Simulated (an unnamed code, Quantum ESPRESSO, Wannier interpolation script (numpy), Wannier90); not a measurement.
# Do two codes agree on the Hall response of honeycomb sheet of As?, part 2 of 2

The same cell of honeycomb sheet of As goes through two programs. Which numbers are robust?

unnamed code, and Quantum ESPRESSO with Wannier90; PBE, plane waves, spinors with spin–orbit coupling; Wannier interpolation.

So far. Step 7 (Sums over the zone): On the meshes from coarse to fine the spin Hall component z:xy at 100 K reads 0.012, 0.012 and 0.012 (hbar/e) e²/h. The value is small. Step 8 (The state with spin–orbit coupling, Quantum ESPRESSO): The run, held to time reversal, converged; its Fermi energy lies at -0.47 eV on this program's zero.

### Step 9. States on the Wannier mesh

Level of this step: PBE plane-wave DFT on spinors with spin-orbit coupling, PseudoDojo norm-conserving fully relativistic potentials (Quantum ESPRESSO).

This interface needs every point of a uniform mesh, without symmetry, and many empty states for the outer window.

The input, nscf.in:

```
&control
  calculation = 'nscf', prefix = 'w', outdir = './tmp', pseudo_dir = './pseudo', verbosity = 'low'
/
&system
  ibrav = 0, nat = 2, ntyp = 1
  ecutwfc = 71
  occupations = 'smearing', smearing = 'fd', degauss = 0.003675
  nbnd = 74
  noncolin = .true., lspinorb = .true.
  nosym = .true., noinv = .true.
/
&electrons
  conv_thr = 1e-09, mixing_beta = 0.4, mixing_mode = 'plain', electron_maxstep = 100, diago_full_acc = .true.
/
CELL_PARAMETERS angstrom
 3.60700694 0.00000000 0.00000000
 -1.80350347 3.12375964 0.00000000
 0.00000000 0.00000000 14.50000000
ATOMIC_SPECIES
 As 1.0 As.upf
ATOMIC_POSITIONS crystal
 As 0.33333333 0.66666667 0.54792756
 As 0.66666667 0.33333333 0.45207244
K_POINTS crystal
25
 0.0000000000 0.0000000000 0.0000000000 0.04000000
 0.0000000000 0.2000000000 0.0000000000 0.04000000
 0.0000000000 0.4000000000 0.0000000000 0.04000000
 ... (the rest of the uniform mesh)
```

On the command line:

```console
> OMP_NUM_THREADS=1 mpirun -n 4 pw.x -nk 4 -in nscf.in > nscf.out
```

The log of the run:

```text
[excerpt: banner, timings and solver notes left out]
[banner, memory and clock lines left out]
     bravais-lattice index     =            0
     lattice parameter (alat)  =       6.8163  a.u.
     unit-cell volume          =    1102.5269 (a.u.)^3
     number of atoms/cell      =            2
     number of atomic types    =            1
     number of electrons       =        30.00
     number of Kohn-Sham states=           74
     kinetic-energy cutoff     =      71.0000  Ry
     charge density cutoff     =     284.0000  Ry
[...]
6.1013   6.1013   7.5258   7.5258   7.5662   7.5662   8.3478   8.3478
     9.3029   9.3029  10.5422  10.5422  11.1155  11.1155  11.2830  11.2830
    11.6924  11.6924  12.2039  12.2039  12.2320  12.2320  12.8224  12.8224
    13.1131  13.1131  13.2173  13.2173  14.1635  14.1635  14.1850  14.1850
    14.6412  14.6412
     the Fermi energy is    -0.3984 ev
     (compare with:    -0.4750 eV, computed in scf)
     XML data file, pseudopotentials, collected wavefunctions
```

### Step 10. Overlaps, projections and spin matrices

Overlaps between neighbouring points give spreads and the position operator; the spin matrices serve the spin current.

The input, pw2wan.in:

```
&inputpp
  outdir = './tmp', prefix = 'w', seedname = 'w'
  write_mmn = .true., write_amn = .true., write_spn = .true., spn_formatted = .true.
/
```

On the command line:

```console
> OMP_NUM_THREADS=1 mpirun -n 4 pw2wannier90.x -in pw2wan.in > pw2wannier90.out
```

The log of the run:

```text
[excerpt: banner, timings and solver notes left out]
[banner, memory and clock lines left out]
     Reading nscf_save data
     ./tmp/w.save/
     IMPORTANT: XC functional enforced from input :
     Exchange-correlation= PBE
                           (   1   4   3   4   0   0   0)
     Any further DFT definition will be discarded
     Please, verify this is what you really want
     Reading collected, re-writing distributed wavefunctions
      Spin CASE ( non-collinear )
  Wannier mode is: standalone
  -----------------
  *** Reading nnkp
  -----------------
[...]
-0.000005    0.577353    2.202653  1  1  1    1.000000
[... cut ...]
  *** Compute  A projections
  Number of local k points =       25
  AMN calculated
  ---------------
  *** Compute  M
  ---------------
  Number of local k points =       25
  MMN calculated
  ------------------
  *** Compute  Spin
  ------------------
  Number of local k points =       25
  SPIN calculated
  *** Orbital terms are not computed
  *** SHC terms are not computed
  ----------------
  *** Write bands
  ----------------
  *** Plot info is not printed
  *** Parity info is not printed
  ------------
  *** Stop pp
  ------------
     Internal routines:
     Internal routines:
```

### Step 11. Subspace and localisation

Wannier90 first disentangles the subspace, then fixes the gauge.

The input, w.win:

```
num_wann = 16
num_bands = 54
exclude_bands = 1-20
dis_win_max = 14.59
dis_froz_max = 2.21
dis_num_iter = 200
dis_conv_tol = 1e-7
dis_mix_ratio = 0.8
num_iter = 200
conv_tol = 1e-6
conv_window = 4
num_print_cycles = 50
guiding_centres = true
spinors = true
spn_formatted = true
write_u_matrices = true
begin projections
f=0.333333,0.666667,0.547928:s;p
f=0.666667,0.333333,0.452072:s;p
end projections
begin unit_cell_cart
ang
 3.60700694 0.00000000 0.00000000
 -1.80350347 3.12375964 0.00000000
 0.00000000 0.00000000 14.50000000
end unit_cell_cart
begin atoms_frac
As 0.33333333 0.66666667 0.54792756
As 0.66666667 0.33333333 0.45207244
end atoms_frac
mp_grid = 5 5 1
begin kpoints
 0.0000000000 0.0000000000 0.0000000000
 0.0000000000 0.2000000000 0.0000000000
 0.0000000000 0.4000000000 0.0000000000
 ... (the rest of the uniform mesh)
end kpoints
```

On the command line:

```console
> OMP_NUM_THREADS=1 mpirun -n 4 wannier90.x w > wannier90.out
```

The log of the run:

```text
[excerpt: banners, tables of k-points and intermediate centres left out]
                                    SYSTEM
                                    ------
                              Lattice Vectors (Ang)
                    a_1     3.607007   0.000000   0.000000
                    a_2    -1.803503   3.123760   0.000000
                    a_3     0.000000   0.000000  14.500000
                   Unit Cell Volume:     163.37763  (Ang^3)
                        Reciprocal-Space Vectors (Ang^-1)
                    b_1     1.741939   1.005709  -0.000000
[...]
 All done: wannier90 exiting
```

Read from the output:

* gauge-invariant spread: 21.82 Å²
* diagonal spread: 0.08835 Å²
* off-diagonal spread: 4.083 Å²
* total spread: 25.99 Å²

Interpolated by postw90 (geninterp) along a path through the zone, the model misses the run's bands near the Fermi energy by 48 meV r.m.s. (163 meV at most).

### Step 12. Sums over the zone

The same sums are made on Wannier90's model.

A script takes Wannier90's subspace and gauge as they are, with no iterations of its own, and reads the exact spin matrices. Pairs of states closer than 0.02 eV are damped in the spin and orbital sums (the key broadening serves the optics alone). Meshes are rounded to multiples of the Wannier mesh, and the results are averaged over the point group, which imposes its zeros and equalities. The cell holds 14.5 Å along the normal, vacuum included. Logs give S/cm of that cell; tables and results give the sheet's conductance, and components with a current or field along the normal have no meaning.

The input, berry.in:

```
seed = w
model = wannier90
reduce_mesh = true
fermi_energy = -0.43039
temperature = 100
threads = 4
meshes = 50 50 1  110 110 1  170 170 1
outer_window = -14.97 14.59
frozen_window = -14.97 2.21
broadening = 0.2
```

On the command line:

```console
> python berry.py berry.in
```

The log of the run:

```text
Wannier interpolation of Berry-phase quantities

 bands 54, functions 16, k-points 25 (5 5 1), neighbours 8
 states in the outer window: 42 to 52; frozen: 12 to 14
 subspace: Omega_I = 21.8201 A^2 [...]; least singular value of the projections 5.56e-01; [...]; share on the trial orbitals 0.9340
 total spread 25.9909 A^2
   n      centre (A)                     spread (A^2)
   1    0.0000    1.4701    8.1694     1.5951
   2    0.0000    1.4701    8.1694     1.5951
   3    0.0004    2.0825    7.3989     1.7122
   4    0.0004    2.0825    7.3989     1.7122
   5   -0.5305    2.3886    8.1691     1.5951
   6   -0.5305    2.3886    8.1691     1.5951
[...]
sums are averaged over 24 operations of the point group (12 with time reversal)
 model ready after 0 s

 anomalous Hall conductivity at the Fermi level (S/cm)
   mesh            T = 0: yz          zx          xy    |  T: yz          zx          xy       seconds   points summed
   50   50    1          0.0         0.0         0.0  |         0.0         0.0         0.0       0.4      2500
  110  110    1          0.0         0.0         0.0  |         0.0         0.0         0.0       0.2      1300
  170  170    1          0.0         0.0         0.0  |         0.0         0.0         0.0       0.4      2850
 mesh 50 50 1: spin Hall z:xy x:yz y:zx       4.3       1.6       1.6; orbital     -28.4     -10.5      27.3; Nernst   0.000   0.000   0.000
 mesh 110 110 1: spin Hall z:xy x:yz y:zx       4.3       1.6       1.6; orbital     -27.5     -10.5      27.5; Nernst   0.000   0.000   0.000
 mesh 170 170 1: spin Hall z:xy x:yz y:zx       4.3       1.6       1.6; orbital     -27.5     -10.5      27.5; Nernst   0.000   0.000   0.000
 largest part removed by the averaging on the shifted mesh 50 50 1 (noise of model and mesh): ahc 0, shc 0, ohc 9

 at the Fermi level, T = 100 K: states below 10.000, density of states 0.000 /eV a cell
[...]
plasma energies xx yy zz (eV):    0.000    0.000    0.000
[...]
spin Hall conductivity ((hbar/e) S/cm); rows current, columns field
   x         0.1        0.0        0.0
             0.0       -0.1        1.6
             0.0       -1.6        0.0
   y         0.0       -0.1       -1.6
            -0.1        0.0        0.0
             1.6        0.0        0.0
   z         0.0        4.3        0.0
            -4.3        0.0        0.0
             0.0        0.0        0.0
 orbital (atom-centred) Hall conductivity ((hbar/e) S/cm); rows current, columns field
   x       -59.2        0.0        0.0
             0.0       59.2      -10.5
             0.0      -27.5        0.0
   y         0.0       59.2       10.5
            59.2        0.0        0.0
            27.5        0.0        0.0
   z         0.0      -27.5        0.0
            27.5        0.0        0.0
             0.0        0.0        0.0
[...]
done after 1 s
```

Run time: 1.6 s. Hardware: 4 threads; peak memory 0.11 GiB.

The model follows the run's bands within 2.25 eV of the Fermi energy to 48 meV r.m.s. and 163 meV at worst, inside the 50 and 400 meV that were set as limits.

On the meshes from coarse to fine the spin Hall component z:xy at 100 K reads 0.016, 0.016 and 0.016 (hbar/e) e²/h. The value is small.

### Step 13. Side by side

Potentials: PAW in the unnamed code, norm-conserving in Quantum ESPRESSO. Cutoffs 420 and 966 eV, self-consistent meshes 7×7×1 and 7×7×1, smearing 0.05 and 0.05 eV.

| quantity | unnamed code | Quantum ESPRESSO |
| --- | --- | --- |
| spin Hall conductivity ((hbar/e) e²/h) | 0.012 | 0.016 |
| miss along the path near the Fermi energy, r.m.s. (eV) | 0.04678 | 0.0478 |

The runs together. Spin Hall conductivity against shift of the Fermi energy, zero at the neutral filling; values in (hbar/e) e²/h:

| shift of the Fermi energy (eV) | unnamed code | Quantum ESPRESSO |
| --- | --- | --- |
| -1.50 | 0.882 | 0.929 |
| -1.40 | 1.38 | 0.847 |
| -1.35 | 1.41 | 0.927 |
| -1.25 | 1.02 | 0.982 |
| -1.20 | 0.731 | 0.761 |
| -1.10 | 0.663 | 0.717 |
| -1.00 | 0.753 | 0.765 |
| -0.95 | 0.703 | 0.719 |
| -0.85 | 0.301 | 0.3 |
| -0.75 | 0.015 | 0.02 |
| -0.70 | 0.012 | 0.016 |
| -0.60 | 0.012 | 0.016 |
| -0.55 | 0.012 | 0.016 |
| -0.45 | 0.012 | 0.016 |
| -0.35 | 0.012 | 0.016 |
| -0.30 | 0.012 | 0.016 |
| -0.20 | 0.012 | 0.016 |
| -0.10 | 0.012 | 0.016 |
| -0.05 | 0.012 | 0.016 |
| 0.00 | 0.012 | 0.016 |
| 0.05 | 0.012 | 0.016 |
| 0.10 | 0.012 | 0.016 |
| 0.20 | 0.012 | 0.016 |
| 0.30 | 0.012 | 0.016 |
| 0.35 | 0.012 | 0.016 |
| 0.45 | 0.012 | 0.016 |
| 0.55 | 0.012 | 0.016 |
| 0.60 | 0.012 | 0.016 |
| 0.70 | 0.012 | 0.018 |
| 0.75 | 0.013 | 0.02 |
| 0.85 | 0.017 | 0.023 |
| 0.95 | 0.019 | 0.027 |
| 1.00 | 0.02 | 0.027 |
| 1.10 | 0.021 | 0.03 |
| 1.20 | 0.027 | 0.034 |
| 1.25 | 0.03 | 0.035 |
| 1.35 | 0.038 | 0.043 |
| 1.40 | 0.043 | 0.046 |
| 1.50 | 0.057 | 0.058 |

### Step 14. Summary of results

- spin Hall conductivity, the unnamed code: 0.012 (hbar/e) e²/h
- spin Hall conductivity, Quantum ESPRESSO: 0.016 (hbar/e) e²/h
- direct gap between filled and empty bands: open
- Z₂ index of the sheet: 0

**Reading.** At the Fermi energy the spin Hall values are small in both programs, 0.012 and 0.016. The Z₂ index is 0: no edge states are protected by time reversal. Both models are summed by one script on like meshes, so this tests the states and the Wannier functions, not the sum. The spin operators differ too: projected for the unnamed code, exact for Quantum ESPRESSO. The orbital Hall values in the logs, 0.006 and -0.103, use the same shells but different trial orbitals. Only the intrinsic part is computed; wherever there are carriers, scattering adds side-jump and skew parts of either sign.

[Logs and program files are shortened in this print: banners, set-up blocks, solver, clock and traceback lines can be left out without a mark of their own.]

[Logs are printed without paths, hosts, clocks, repeated set-up lines and the standing remarks that a program may print on its own settings, such as how far it seeks lower states.]

[Hosts, paths, dates, database ids (printed as entryN), source tags and the programs' standing remarks are cut or masked in the printed files.]

[Where a cell is said to come from a database of computed structures, the database is the Materials Project.]

[Lattice constants of own cells that a recipe calls measured were typed without a cited source.]

[This study's Quantum ESPRESSO runs used version 7.5.]
